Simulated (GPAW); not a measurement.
Two runs on Mg3TeS2 (ordered alloy, started on the rocksalt lattice) (P-3m1).

The structure was built from a prototype and need not be the compound's stable phase.

Symmetry: P-3m1, No. 164, trigonal system. The conventional cell has a = 3.801 Å, b = 3.801 Å, c = 9.299 Å, α = 90.00°, β = 90.00°, γ = 120.00°. Nearest to S lie 6 Mg at 2.62 Å. Nearest to Mg lie 6 S at 2.62 Å. Mg has 3 S at 2.62 Å and 3 Te at 2.83 Å nearest. Te has 6 Mg at 2.83 Å nearest. Farther neighbours and most contacts between anions are not listed.

```cif
data_structure
_symmetry_space_group_name_H-M 'P 1'
_symmetry_Int_Tables_number 1
_cell_length_a 3.8012
_cell_length_b 3.8012
_cell_length_c 9.2994
_cell_angle_alpha 90.000
_cell_angle_beta 90.000
_cell_angle_gamma 120.000
_cell_volume 116.37
loop_
_atom_site_label
_atom_site_type_symbol
_atom_site_fract_x
_atom_site_fract_y
_atom_site_fract_z
_atom_site_occupancy
S1 S 0.66667 0.33333 0.65432 1
Mg2 Mg 0.00000 0.00000 0.50000 1
S3 S 0.33333 0.66667 0.34568 1
Mg4 Mg 0.66667 0.33333 0.19172 1
Te5 Te 0.00000 0.00000 0.00000 1
Mg6 Mg 0.33333 0.66667 0.80828 1
```

The structure was relaxed with LDA. The structure type comes from a generator and need not be one that this composition takes. The runs that relaxed it are not among those shown. Spin-orbit coupling is left out unless a run names it.

The first (GPAW, G0W0 on LDA, PAW, 3×3×2 mesh, 182 bands, screening to 78 eV, Godby-Needs plasmon pole) moved the gap on the mesh from 1.02 eV to 2.02 eV.

Q: What gap does the second give (GPAW, G0W0 on LDA, extrapolated in the cutoff, PAW, 3×3×2 mesh, screening to 130 eV, Godby-Needs plasmon pole)?

2.17 eV, that is +0.15 eV from the first. 

These stock PAW sets were not made for GW; the filled d or f shell of Te lies in the frozen core, which bears on start and correction.

In the G0W0, extrapolated in the cutoff run levels were corrected at 2 k points alone, so a gap called «on the mesh» is the least over those, and an edge elsewhere would be missed.

Measured cost of this study's runs, whether or not they are used above (GPAW, LDA, Mg3TeS2, 6 atoms, cutoff 450 eV), on shared hosts:

| run | k-mesh | bands | screening cutoff | frequencies | hardware | wall time |
| --- | --- | --- | --- | --- | --- | --- |
| SCF | 6×6×4 | – | – | – | 8 MPI ranks of Arm Neoverse V1 | 7.7 s |
| states at fixed density | 3×3×2 | 401 | – | – | 6 MPI ranks of Arm Neoverse V1 | 20 s |
| G0W0 | 3×3×2 | 182 | 78 eV | plasmon pole | 8 MPI ranks of Arm Neoverse V1 | 19 s |
| G0W0 | 3×3×2 | – | 130 eV | plasmon pole | 8 MPI ranks of Arm Neoverse V1 | 1.9 min |

Each time is that of one step. Some steps read the files of earlier runs, which need not all be listed here.

[Paths, hosts, dates, memory and timing lines, banners, echoed tables and standing remarks are left out of the program output.]

[Logs are printed without paths, hosts, clocks, repeated set-up lines and the standing remarks that a program may print on its own settings, such as how far it seeks lower states.]

[Runs of the session that timed out or met a known fault of the program may be left out.]

[Hosts, paths, dates, database ids (printed as entryN), source tags and the programs' standing remarks are cut or masked in the printed files.]
